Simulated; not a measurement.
# Sc2NS2 MXene monolayer in a perpendicular field, part 2 of 4

Wanted: the out-of-plane response of the Sc2NS2 MXene monolayer. A positive field points along +c.

Plane-wave DFT, PBE-D3(BJ), built-in PAW (set soft_1); PAW set soft_1 (the session's first sound run).

So far. Step 2 (Relaxation): The lattice constant a goes from 3.155 to 3.294 Å.

### Step 3. Atoms held, field 0

A sawtooth potential applies the field, turning back in the middle of the vacuum. With the dipole correction the typed value is the field outside the slab. The induced dipole is small, so the SCF threshold is tight.

The cell differs from the one that the last finished run ended in (c 43.244 → 23.879 Å).

The input, input.yaml:

```yaml
crystal:
  lattice:
    - [3.2936762359, 0.0, 0.0]
    - [-1.646838118, 2.8524072922, 0.0]
    - [0.0, 0.0, 23.8788590768]
  atoms:
    - { symbol: S, position: [0.3333333333, 0.6666666667, 0.3769024295] }
    - { symbol: Sc, position: [0.6666666667, 0.3333333333, 0.4468528193] }
    - { symbol: "N", position: [0.0, 0.0, 0.5] }
    - { symbol: Sc, position: [0.3333333333, 0.6666666667, 0.5531471807] }
    - { symbol: S, position: [0.6666666667, 0.3333333333, 0.6230975705] }
kpoints:
  mp_grid: { grid: [18, 18, 1] }
  band_path:
    path: [[0, 0, 0], [0.5, 0, 0], [0.33333333, 0.33333333, 0], [0, 0, 0]]
    npoints: 16
hamiltonian:
  xc: pbe
  dispersion: d3bj
  pseudopotentials: { kind: paw, paw: { folder: soft_1 } }
scf:
  occupations: { method: fermi_dirac, width: 0.02585 }
  convergence: { dr2_threshold: 1.0e-10 }
efield:
  axis: 3
  dipole_correction: true
  ramp_position: 0.97
  ramp_width: 0.06
  amplitude: 0
output:
  dos: { projected: true, e_range: [-6, 5] }
  bader: true
  write_potential: true
  write_density: true
  volumetric_format: npy
  elf: true
```

On the command line:

```sh
$ dft run input.yaml --threads 4 --pin off --max-ram 6144MiB --backend cpu --events-out ev --progress --plain --runs-dir out
```

Numbers of over 12 decimals in the logs are rounded to 6 here.

What it wrote:

```text
[...]
Crystal: 5 atoms, lattice volume = 224.340 Å³
Basis set: ecut = 420 eV, 4495 PW (Γ)
Bands: 25, of which v1, the nominal top of the filled ones, is band 20 counted from 1 (19 counted from 0)
Symmetry: 6 space group operations
k-points: 37 of 324 (time reversal used)
[...]
SCF iter   1: F=—  HF=-6471.272332 eV  |F-HF|=—  |Δ(HF+E_count)|=         —  Δρ=6.11e-2  dr2=1.38e1  ethr=3.10e-3  p=0.000 e·Å  D=1.27e-15 V/Å  ΔV_dip=-0.00 eV  dr2_dipole=1.40e-6  V_vac-E_F(+/−)=8.61/8.61 eV  ⟨swp⟩=8.3  Hψ=5185  notcnv=0
efield: sawtooth ramp at fractional position 0.9700 (set: `efield.ramp_position`, or a place that a band, a saddle search or an elastic batch's reference lends), width 0.0600; the density the first Hamiltonian is built on has a dipole p = 0.000 e·Å; the dipole correction subtracts the counter field D = 1.27e-15 V/Å, which shifts the + side's vacuum level by -0.00 eV against the − side's; the planar-averaged density in the ramp window peaks in size at 8.7e-7 e/Å³
[...]
SCF iter   2: F=—  HF=-6479.529371 eV  |F-HF|=—  |Δ(HF+E_count)|=    8.26e0  Δρ=1.37e-1  dr2=7.70e1  ethr=3.10e-3  p=-0.000 e·Å  D=-3.48e-4 V/Å  ΔV_dip=0.01 eV  dr2_dipole=7.92e-6  V_vac-E_F(+/−)=4.43/4.42 eV  ⟨swp⟩=5.1  Hψ=2903  notcnv=0  defer=38  recentre
[...]
SCF iter  12: F=-6468.166855 eV  HF=-6468.166855 eV  |F-HF|=6.82e-11  |Δ(HF+E_count)|=   1.52e-9  Δρ=1.76e-7  dr2=8.72e-11  ethr=1.00e-12  p=0.000 e·Å  D=7.31e-8 V/Å  ΔV_dip=-0.00 eV  dr2_dipole=2.25e-12  V_vac-E_F(+/−)=6.78/6.78 eV  ⟨swp⟩=13.2  Hψ=4096  notcnv=0
SCF 1 converged in 12 iterations: F = -6468.166855 eV  dr2 = 8.72e-11
[...]
NSCF: frozen V_eff on 49 k-points
efield: sawtooth ramp at fractional position 0.9700 (kept from the solve that this one continues, or follows in the run), width 0.0600; the density the first Hamiltonian is built on has a dipole p = 0.000 e·Å; the dipole correction subtracts the counter field D = 7.31e-8 V/Å, which shifts the + side's vacuum level by -0.00 eV against the − side's; the planar-averaged density in the ramp window peaks in size at 1.1e-6 e/Å³
WARN: The output density's exchange-correlation potential varies sharply where the density is thin. Do not read a vacuum level from v_tot or v_xc, or from such a field of the output density. On a cell that repeats whose density bears no net charge and no dipole along the vacuum's axis use v_es (v_loc + v_h of the components); under efield.dipole_correction with no amplitude use v_es + v_field, which holds any externa [...]
SCF converged after 12 iterations
Free energy (F): -6468.166855 eV
[...]
Internal energy: -6468.161317 eV  (E = F + TS)
E sigma→0 (E₀):  -6468.164086 eV
Entropy (-TS):   -0.005538 eV (-1.108 meV/atom)
Fermi energy:    -1.250448 eV
Dipole field:    D = -0.000002 V/Å  (p = -0.000002 e·Å, saw-weighted, corrected)
Work function:   Φ+ = 6.7831 eV   Φ− = 6.7830 eV
Levels:          The Fermi level and band energies are counted from a zero that moves with the ramp; work functions are not
[...]
--- Band table (eV; the first three rows and the last of 37) ---
  k-point 0: bands = [... 16 lower, -0.9479, -0.9479, -0.2280, -0.2280, 1.2504, 1.3323, 1.3323, 2.2894, ... 1 higher]
  k-point 1: bands = [... 16 lower, -1.0229, -0.9676, -0.4972, -0.3271, 1.2273, 1.3838, 1.4246, 2.3665, ... 1 higher]
  k-point 2: bands = [... 16 lower, -1.2304, -1.1192, -1.0299, -0.5492, 1.0319, 1.5588, 1.6286, 2.3943, ... 1 higher]
  k-point 36: bands = [... 16 lower, -3.3742, -3.3742, -2.6494, -2.6494, 2.0280, 2.0280, 2.0874, 3.1720, ... 1 higher]
--- Bader charges: 5 sites ---
  site symbol  charge [e]  shift [e]
     0      S     -0.8310     0.0003
     1     Sc      1.7358     0.0008
     2      N     -1.8095     0.0011
     3     Sc      1.7358     0.0008
     4      S     -0.8311     0.0003
  estimated error of the sums over rays = 8.4e-4 e
```

It took 32 s on 4 threads of Arm Neoverse N1, shared host; peak memory 0.6 GiB; 2.1 min of CPU time.

This step gave:

| Quantity | Value |
| --- | --- |
| energy at zero smearing | -6468.1641 eV |
| work function, upper face | 6.783 eV |
| dipole along the normal | -2.27e-6 e·Å |

Running mean over a fixed 2.5 Å (it still follows the layers) of the planar mean; the ramp of the sawtooth is left out. Table of electron's electrostatic potential energy less the Fermi level by z:

z (Å), electron's electrostatic potential energy less the Fermi level (eV) and a bar from the least value:
```
        3       6.78 ##############################
        4       6.78 ##############################
        5       6.78 ##############################
        6       6.76 ##############################
        7       6.21 #############################
        8       1.88 ###################
        9      -2.51 ##########
       10      -6.89 
       11      -6.88 #
       12      -7.12 
       13      -6.77 #
       14      -6.79 #
       15      -1.88 ###########
       16       2.51 #####################
       17       6.40 #############################
       18       6.77 ##############################
       19       6.78 ##############################
       20       6.78 ##############################
```

The density of states has structure finer than the step of the table below, so its rows give means over 0.2 eV, whole bins alone (the curve runs from -6 to 1.99 eV). Peaks (eV: height): -3.11: 14.3, -2.47: 7.67, -2.33: 17.0, -2.20: 19.4, -1.62: 19.7, -1.42: 9.93, -1.09: 7.21.

Table of density of states by energy, zero at the Fermi level; means over each step:

```tsv
energy (eV)	density of states (states/eV a cell)
-4.6	0
-4.4	0.746
-4.2	1.34
-4.0	1.82
-3.8	2.56
-3.6	2.71
-3.4	3.37
-3.2	6.38
-3.0	4.68
-2.8	2.66
-2.6	2.78
-2.4	7.91
-2.2	7.80
-2.0	2.20
-1.8	2.79
-1.6	6.46
-1.4	5.58
-1.2	5.12
-1.0	4.73
-0.8	3.05
-0.6	2.99
-0.4	3.57
-0.2	3.16
0.0	2.33
0.2	2.03
0.4	0.700
0.6	0.485
0.8	0.625
1.0	0.931
1.2	0.878
1.4	0.991
1.6	1.10
1.8	1.24
```

Projected DOS per atom over height of the atomic layer and energy from the Fermi level. Layers: S Sc N Sc S from below.

Values in states/eV, 22 rows by 5 columns, each cell a mean:
```
0.10 0.49 0.06 0.49 0.10
0.08 0.40 0.04 0.40 0.08
0.09 0.33 0.03 0.33 0.09
0.17 0.10 0.05 0.10 0.17
0.37 0.12 0.05 0.12 0.37
0.90 0.25 0.10 0.25 0.90
1.31 0.30 0.16 0.30 1.31
1.16 0.23 0.22 0.23 1.16
1.85 0.31 0.55 0.31 1.85
2.01 0.53 0.44 0.53 2.01
1.13 0.35 0.39 0.35 1.13
0.83 0.84 2.94 0.84 0.83
0.81 0.56 1.77 0.56 0.81
0.98 0.33 1.13 0.33 0.98
1.06 0.56 1.57 0.56 1.06
0.37 0.44 1.24 0.44 0.37
0.21 0.33 0.78 0.33 0.21
0.10 0.15 0.29 0.15 0.10
0.00 0.00 0.00 0.00 0.00
0.00 0.00 0.00 0.00 0.00
0.00 0.00 0.00 0.00 0.00
0.00 0.00 0.00 0.00 0.00
```
Columns: height of the atomic layer (Å) from 9 to 14.9 (not evenly spaced); rows upwards: energy from the Fermi level (eV) from -5.96 to 1.96.

The electronic bands at the labelled points (eV, zero at the Fermi level):

```tsv
point	band 17	band 18	band 19	band 20	band 21	band 22	band 23	band 24
Γ	0.30	0.30	1.02	1.02	2.50	2.58	2.58	3.54
halfway	-1.35	-0.71	-0.10	0.18	1.50	3.36	3.50	3.50
M	-1.62	-1.08	-0.43	-0.16	0.79	3.17	4.47	4.56
halfway	-1.64	-1.41	-1.24	-1.09	1.79	3.74	4.00	4.18
K	-2.12	-2.12	-1.40	-1.40	3.28	3.28	3.34	4.42
halfway	-1.29	-1.03	-0.53	-0.43	2.14	2.58	3.81	4.16
Γ	0.30	0.30	1.02	1.02	2.50	2.58	2.58	3.54
```

Valence density in the ca plane at fractional y = 0.333, with atoms of Sc and S within 0.2 Å of it. It is the smooth field of the valence electrons, not physical close to the nuclei.

Values in e/Å³, 5 rows by 16 columns, each cell a mean:
```
0.0 0.0 0.0 0.0 0.0 0.0 0.1 0.2 1.3 1.4 0.2 0.1 0.6 0.8 0.2 0.0
0.0 0.0 0.0 0.0 0.0 0.0 0.0 0.1 3.9 4.3 0.1 0.1 0.8 0.8 0.3 0.0
0.0 0.0 0.0 0.0 0.0 0.0 0.1 0.2 1.4 1.5 0.2 0.1 0.6 0.8 0.2 0.0
0.0 0.0 0.0 0.0 0.0 0.0 0.2 0.4 0.2 0.2 0.4 0.3 0.2 0.2 0.0 0.0
0.0 0.0 0.0 0.0 0.0 0.0 0.2 0.4 0.2 0.2 0.4 0.3 0.2 0.2 0.0 0.0
```
Columns run along c (16.0 Å, from fractional 0.08 to 0.75 of the cell), rows up along a (3.3 Å). Atoms in or near the plane, at fractional coordinates: Sc at (0.45, 0.67), S at (0.62, 0.67).

ELF in the ca plane at fractional y = 0.333, with atoms of Sc and S within 0.2 Å of it. It is the smooth field of the valence electrons, not physical close to the nuclei.

Ten even steps from '0' (0.00) to '9' (0.92), each cell a mean:
```
00000000000012456413441232102588998742000000
00000000000000122126665111125885589974100000
00000000000000000046146101137871079974200000
00000000000000011036456101126883289974100000
00000000000001344225663122113788899853100000
00000000000124677631211453101368887521000000
00000000000246888862114763111124432100000000
00000000000247888863125773121012210000000000
00000000000136788741013663110146664210000000
```
Columns run along c (16.0 Å, from fractional 0.14 to 0.81 of the cell), rows up along a (3.3 Å). Atoms in or near the plane, at fractional coordinates: Sc at (0.45, 0.67), S at (0.62, 0.67).

Electrostatic potential energy in the ca plane at fractional y = 0.333, with atoms of Sc and S within 0.2 Å of it. With pseudopotentials it is smooth inside the atoms' cores, unlike the true potential.

Ten even steps from '0' (-42 eV) to '9' (6 eV), each cell a mean:
```
99999999999999999999887544688888887656899999
99999999999999999999985100378888885101699999
99999999999999999999984000168888883010489999
99999999999999999999985000268888884000489999
99999999999999999999986322578888886323799999
99999999999999999998888766788887788778999999
99999999999999999988788888888876678999999999
99999999999999999987788888888876678999999999
99999999999999999998888877888877788889999999
```
Columns run along c (16.0 Å, from fractional 0.08 to 0.75 of the cell; values clipped at the 3rd and 97th percentile), rows up along a (3.3 Å). Atoms in or near the plane, at fractional coordinates: Sc at (0.45, 0.67), S at (0.62, 0.67).

The work function of the upper face is 6.78 eV.

### Step 4. Single point, field 0.1 V/Å

input.yaml, as its differences from that of step 3:

```diff
@@ -26,8 +26,6 @@
   dipole_correction: true
-  ramp_position: 0.97
-  ramp_width: 0.06
-  amplitude: 0
+  ramp_position: 0.9477
+  ramp_width: 0.1047
+  amplitude: 0.1
 output:
-  dos: { projected: true, e_range: [-6, 5] }
-  bader: true
   write_potential: true
@@ -35,2 +33 @@
   volumetric_format: npy
-  elf: true
```

What it wrote:

```text
[...]
Crystal: 5 atoms, lattice volume = 224.340 Å³
Basis set: ecut = 420 eV, 4495 PW (Γ)
Bands: 25, of which v1, the nominal top of the filled ones, is band 20 counted from 1 (19 counted from 0)
Symmetry: 6 space group operations
k-points: 37 of 324 (time reversal used)
[...]
k-point 0: bands = [... 16 lower, -0.9482, -0.9482, -0.2284, -0.2284, 1.2499, 1.3319, 1.3319, 2.2889, ... 1 higher]
  k-point 1: bands = [... 16 lower, -1.0233, -0.9680, -0.4975, -0.3275, 1.2269, 1.3834, 1.4243, 2.3660, ... 1 higher]
  k-point 2: bands = [... 16 lower, -1.2308, -1.1194, -1.0303, -0.5495, 1.0315, 1.5583, 1.6282, 2.3939, ... 1 higher]
  k-point 36: bands = [... 16 lower, -3.3799, -3.3693, -2.6607, -2.6388, 2.0258, 2.0295, 2.0870, 3.1717, ... 1 higher]
[key lines of the parts left out:]
SCF converged after 13 iterations
Free energy (F): -6468.168881 eV
Fermi energy:    -1.250817 eV
Dipole field:    D = 0.032681 V/Å  (p = 0.040517 e·Å, saw-weighted, corrected)
```

Run time: 18 s. Hardware: 4 threads; peak memory 0.57 GiB.

The dipole is 0.0405 e·Å.

### Step 5. Atoms held, field -0.1 V/Å

input.yaml, as its differences from that of step 4:

```diff
@@ -28,3 +28,3 @@
   ramp_width: 0.1047
-  amplitude: 0.1
+  amplitude: -0.1
 output:
```

What it wrote:

```text
[...]
Crystal: 5 atoms, lattice volume = 224.340 Å³
Basis set: ecut = 420 eV, 4495 PW (Γ)
Bands: 25, of which v1, the nominal top of the filled ones, is band 20 counted from 1 (19 counted from 0)
Symmetry: 6 space group operations
k-points: 37 of 324 (time reversal used)
[...]
k-point 0: bands = [... 16 lower, -0.9481, -0.9481, -0.2282, -0.2282, 1.2501, 1.3321, 1.3321, 2.2891, ... 1 higher]
  k-point 1: bands = [... 16 lower, -1.0231, -0.9678, -0.4974, -0.3273, 1.2271, 1.3835, 1.4244, 2.3662, ... 1 higher]
  k-point 2: bands = [... 16 lower, -1.2307, -1.1193, -1.0302, -0.5493, 1.0317, 1.5585, 1.6284, 2.3941, ... 1 higher]
  k-point 36: bands = [... 16 lower, -3.3797, -3.3691, -2.6605, -2.6386, 2.0259, 2.0296, 2.0872, 3.1718, ... 1 higher]
[key lines of the parts left out:]
SCF converged after 13 iterations
Free energy (F): -6468.168881 eV
Fermi energy:    -1.250657 eV
Dipole field:    D = -0.032680 V/Å  (p = -0.040517 e·Å, saw-weighted, corrected)
```

The job ended after 18 s (4 threads; peak memory 0.57 GiB; 72 s of CPU time).

The dipole is -0.0405 e·Å.

### Step 6. Atoms held, field 0.2 V/Å

input.yaml, as its differences from that of step 5:

```diff
@@ -28,3 +28,3 @@
   ramp_width: 0.1047
-  amplitude: -0.1
+  amplitude: 0.2
 output:
```

What it wrote:

```text
[...]
Crystal: 5 atoms, lattice volume = 224.340 Å³
Basis set: ecut = 420 eV, 4495 PW (Γ)
Bands: 25, of which v1, the nominal top of the filled ones, is band 20 counted from 1 (19 counted from 0)
Symmetry: 6 space group operations
k-points: 37 of 324 (time reversal used)
[...]
k-point 0: bands = [... 16 lower, -0.9492, -0.9492, -0.2292, -0.2292, 1.2488, 1.3310, 1.3310, 2.2877, ... 1 higher]
  k-point 1: bands = [... 16 lower, -1.0243, -0.9689, -0.4984, -0.3283, 1.2259, 1.3823, 1.4233, 2.3648, ... 1 higher]
  k-point 2: bands = [... 16 lower, -1.2320, -1.1200, -1.0313, -0.5503, 1.0305, 1.5571, 1.6273, 2.3929, ... 1 higher]
  k-point 36: bands = [... 16 lower, -3.3860, -3.3649, -2.6726, -2.6287, 2.0230, 2.0304, 2.0860, 3.1707, ... 1 higher]
[key lines of the parts left out:]
SCF converged after 13 iterations
Free energy (F): -6468.174959 eV
Fermi energy:    -1.251776 eV
Dipole field:    D = 0.065366 V/Å  (p = 0.081040 e·Å, saw-weighted, corrected)
```

Elapsed: 18 s, on 4 threads; peak memory 0.57 GiB.

The dipole is 0.0810 e·Å.

### Step 7. Single point, field -0.2 V/Å

input.yaml, as its differences from that of step 6:

```diff
@@ -28,3 +28,3 @@
   ramp_width: 0.1047
-  amplitude: 0.2
+  amplitude: -0.2
 output:
```

What it wrote:

```text
[...]
Crystal: 5 atoms, lattice volume = 224.340 Å³
Basis set: ecut = 420 eV, 4495 PW (Γ)
Bands: 25, of which v1, the nominal top of the filled ones, is band 20 counted from 1 (19 counted from 0)
Symmetry: 6 space group operations
k-points: 37 of 324 (time reversal used)
[...]
k-point 0: bands = [... 16 lower, -0.9489, -0.9489, -0.2289, -0.2289, 1.2491, 1.3313, 1.3313, 2.2880, ... 1 higher]
  k-point 1: bands = [... 16 lower, -1.0239, -0.9686, -0.4981, -0.3280, 1.2262, 1.3826, 1.4237, 2.3651, ... 1 higher]
  k-point 2: bands = [... 16 lower, -1.2317, -1.1197, -1.0310, -0.5500, 1.0308, 1.5575, 1.6276, 2.3932, ... 1 higher]
  k-point 36: bands = [... 16 lower, -3.3857, -3.3645, -2.6722, -2.6284, 2.0233, 2.0307, 2.0863, 3.1711, ... 1 higher]
[key lines of the parts left out:]
SCF converged after 13 iterations
Free energy (F): -6468.174959 eV
Fermi energy:    -1.251454 eV
Dipole field:    D = -0.065365 V/Å  (p = -0.081039 e·Å, saw-weighted, corrected)
```

Run time: 18 s. Hardware: 4 threads; peak memory 0.57 GiB.

The dipole is -0.0810 e·Å.

### Step 8. Atoms held, field 0.35 V/Å

input.yaml, as its differences from that of step 7:

```diff
@@ -26,6 +26,8 @@
   dipole_correction: true
-  ramp_position: 0.9477
-  ramp_width: 0.1047
-  amplitude: -0.2
+  ramp_position: 0.9231
+  ramp_width: 0.1538
+  amplitude: 0.35
 output:
+  dos: { projected: true, e_range: [-6, 5] }
+  bader: true
   write_potential: true
@@ -33 +35,2 @@
   volumetric_format: npy
+  elf: true
```

What it wrote:

```text
[...]
Crystal: 5 atoms, lattice volume = 224.340 Å³
Basis set: ecut = 420 eV, 4495 PW (Γ)
Bands: 25, of which v1, the nominal top of the filled ones, is band 20 counted from 1 (19 counted from 0)
Symmetry: 6 space group operations
k-points: 37 of 324 (time reversal used)
[...]
k-point 36: bands = [... 16 lower, -3.3904, -3.3590, -2.6911, -2.6144, 2.0180, 2.0310, 2.0837, 3.1686, ... 1 higher]
--- Bader charges: 5 sites ---
  site symbol  charge [e]  shift [e]
     0      S     -0.8481     0.0003
     1     Sc      1.7362     0.0008
     2      N     -1.8095     0.0011
     3     Sc      1.7352     0.0008
     4      S     -0.8139     0.0003
  estimated error of the sums over rays = 7.6e-4 e
[key lines of the parts left out:]
SCF converged after 13 iterations
Free energy (F): -6468.191675 eV
Fermi energy:    -1.254037 eV
Dipole field:    D = 0.114407 V/Å  (p = 0.141839 e·Å, saw-weighted, corrected)
```

Wall time 33 s (4 threads); peak memory 0.59 GiB.

The dipole is 0.142 e·Å.

### Step 9. Response, atoms held

This step: plane-wave DFT, PBE-D3(BJ), built-in PAW (set soft_1); response to a field along the normal, atoms held; PAW set soft_1.

The dipoles give the slope, and the difference of two potentials shows where the field is screened.

This step gave:

| Quantity | Value |
| --- | --- |
| equivalent conductor thickness p/(ε₀AE) | 7.804 Å |
| distance between the outer atoms | 5.879 Å |

Dipole of the cell against applied field:

```tsv
applied field (V/Å)	dipole of the cell (e·Å)
-0.200	-0.0810
-0.100	-0.0405
0.000	-2.3e-6
0.100	0.0405
0.200	0.0810
0.350	0.142
```

Local field over the applied field, running mean. From the potentials at -0.1 and 0.1 V/Å; running mean over 2.5 Å. Table of local field over applied field by z:

z (Å), local field over applied field and a bar:
```
     4.03      1.000 ##############################
     4.48      0.999 ##############################
     4.93      0.998 ##############################
     5.37      0.995 ##############################
     5.67      0.990 ##############################
     6.12      0.972 #############################
     6.57      0.928 ############################
     7.01      0.840 #########################
     7.46      0.708 #####################
     7.91      0.552 #################
     8.36      0.383 ###########
     8.81      0.222 #######
     9.10      0.135 ####
     9.55      0.052 ##
    10.00      0.016 
    10.45      0.002 
    10.89      0.007 
    11.34      0.020 #
    11.79      0.028 #
    12.09      0.028 #
    12.54      0.020 #
    12.98      0.007 
    13.43      0.002 
    13.88      0.016 
    14.33      0.052 ##
    14.78      0.135 ####
    15.07      0.222 #######
    15.52      0.383 ###########
    15.97      0.552 #################
    16.42      0.708 #####################
    16.86      0.840 #########################
    17.31      0.928 ############################
    17.76      0.972 #############################
    18.21      0.990 ##############################
    18.51      0.995 ##############################
    18.95      0.998 ##############################
    19.40      0.999 ##############################
    19.85      1.000 ##############################
```

Electrons, planar mean, per unit field. The induced electron density by z:

```tsv
z (Å)	induced electron density (e/Å³ per V/Å)
4.5	2.0e-6
5.0	7.5e-6
5.5	2.7e-5
6.0	9.3e-5
6.5	3.0e-4
7.0	8.5e-4
7.5	0.00214
8.0	0.00357
8.5	0.00234
9.0	0.00146
9.5	8.8e-4
10.0	-4.7e-4
10.5	-5.7e-4
11.0	7.4e-5
11.5	1.1e-4
12.0	2.7e-5
12.5	-1.9e-4
13.0	9.3e-5
13.5	6.5e-4
14.0	2.0e-4
14.5	-0.00121
15.0	-0.00140
15.5	-0.00292
16.0	-0.00336
16.5	-0.00175
17.0	-6.7e-4
17.5	-2.3e-4
18.0	-7.0e-5
18.5	-2.0e-5
19.0	-5.5e-6
19.5	-1.5e-6
```

By hand: between -0.1 and 0.1 V/Å the dipole changes by 0.08103 e·Å, a slope of 0.4052 e·Å²/V. A perfect conductor of thickness t has p = ε₀AEt, so t = 180.95 × 0.4052 / 9.395 = 7.80 Å (e/ε₀ = 180.95 V·Å, A in Å²).

The induced dipole is that of a conductor 7.80 Å thick.

[end of part 2 of 4]

[Logs are printed without paths, hosts, clocks, repeated set-up lines and the standing remarks that a program may print on its own settings, such as how far it seeks lower states.]

[Hosts, paths, dates, database ids (printed as entryN), source tags and the programs' standing remarks are cut or masked in the printed files.]

[Maps of the electrostatic potential energy from the program leave out the sawtooth potential of an applied field or a dipole correction, so their vacuum need not be flat; planar profiles and work functions include it.]

[The density of states shown here was stored with 400 of the rows of the run's finer table, so its peaks can read low, often by over a quarter, or be missed, and its means over a window can be off by a tenth or more.]
